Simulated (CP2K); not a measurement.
Propanoic acid has these distinct C atoms: C1 (bonded to C and 3 H), C2 (bonded to 2 C and 2 H) and C3 (bonded to C and 2 O).

```xyz
11

C    -1.2876    0.4571    0.1788
C    -0.2418   -0.3431   -0.6183
C     1.0407   -0.5021    0.1605
O     1.8172    0.6354    0.0956
O     1.3742   -1.4854    0.8024
H    -1.5127   -0.0359    1.1336
H    -2.2211    0.5338   -0.3931
H    -0.9306    1.4730    0.3897
H    -0.0226    0.1669   -1.5661
H    -0.6147   -1.3498   -0.8396
H     2.5990    0.4501    0.6566
```

Their partial C K spectra (CP2K XAS_TDP, all-electron GAPW, PBEh(45%), aug-cc-pVDZ, TDA, GW2X-corrected core level, no relativity) are given in random order, each times the number of alike atoms.

Gaussian full width 0.5 eV, oscillator strength per eV, alike atoms added, rows of zeros left out:

| E (eV) | curve 1 | curve 2 | curve 3 |
| --- | --- | --- | --- |
| 289.50 | 0.001 | 0.000 | 0.000 |
| 289.75 | 0.003 | 0.013 | 0.001 |
| 290.00 | 0.002 | 0.084 | 0.005 |
| 290.25 | 0.001 | 0.141 | 0.021 |
| 290.50 | 0.004 | 0.060 | 0.035 |
| 290.75 | 0.011 | 0.006 | 0.027 |
| 291.00 | 0.022 | 0.000 | 0.052 |
| 291.25 | 0.047 | 0.000 | 0.063 |
| 291.50 | 0.042 | 0.000 | 0.025 |
| 291.75 | 0.018 | 0.000 | 0.009 |
| 292.00 | 0.006 | 0.000 | 0.015 |
| 292.25 | 0.011 | 0.000 | 0.017 |
| 292.50 | 0.019 | 0.000 | 0.011 |
| 292.75 | 0.017 | 0.000 | 0.006 |
| 293.00 | 0.013 | 0.000 | 0.013 |
| 293.25 | 0.023 | 0.000 | 0.038 |
| 293.50 | 0.060 | 0.000 | 0.052 |
| 293.75 | 0.072 | 0.000 | 0.032 |
| 294.00 | 0.031 | 0.000 | 0.014 |
| 294.25 | 0.010 | 0.000 | 0.015 |
| 294.50 | 0.014 | 0.002 | 0.016 |
| 294.75 | 0.018 | 0.004 | 0.010 |
| 295.00 | 0.019 | 0.002 | 0.009 |
| 295.25 | 0.026 | 0.000 | 0.026 |
| 295.50 | 0.038 | 0.001 | 0.025 |
| 295.75 | 0.024 | 0.003 | 0.008 |
| 296.00 | 0.008 | 0.003 | 0.003 |
| 296.25 | 0.004 | 0.007 | 0.002 |
| 296.50 | 0.005 | 0.024 | 0.004 |
| 296.75 | 0.004 | 0.035 | 0.005 |
| 297.00 | 0.002 | 0.030 | 0.004 |
| 297.25 | 0.003 | 0.022 | 0.004 |
| 297.50 | 0.003 | 0.020 | 0.008 |
| 297.75 | 0.010 | 0.028 | 0.011 |
| 298.00 | 0.016 | 0.033 | 0.006 |

**Question.** Which curve belongs to which atom?

Curve 1: C2 (bonded to 2 C and 2 H), leading line at 291.30 eV (f = 0.023 an atom), ionisation energy 292.73 eV, term value 1.43 eV. Curve 2: C3 (bonded to C and 2 O), leading line at 290.22 eV (f = 0.076 an atom), ionisation energy 296.69 eV, term value 6.47 eV. Curve 3: C1 (bonded to C and 3 H), leading line at 290.49 eV (f = 0.018 an atom), ionisation energy 292.45 eV, term value 1.96 eV. The leading line of an atom is its first one with 35 % of the strongest within 2.5 eV of its lowest line over the strength cut. A line lies at the core ionisation energy, which rises as an atom loses charge to its neighbours or to a π system, less the term value, which is large for a low π* or σ* orbital with weight on that atom.

Cost of the run (CP2K, core-level spectrum, PBEh(45%), all-electron, C3H6O2, 11 atoms, basis aug-cc-pVDZ): 23 s of wall time on 2 threads of Arm Neoverse V2, shared host.

[Banner, clock and machine lines of the logs are left out without a mark of their own.]

[Logs are printed without paths, hosts, clocks, repeated set-up lines and the standing remarks that a program may print on its own settings, such as how far it seeks lower states.]

[Hosts, paths, dates, database ids (printed as entryN), source tags and the programs' standing remarks are cut or masked in the printed files.]
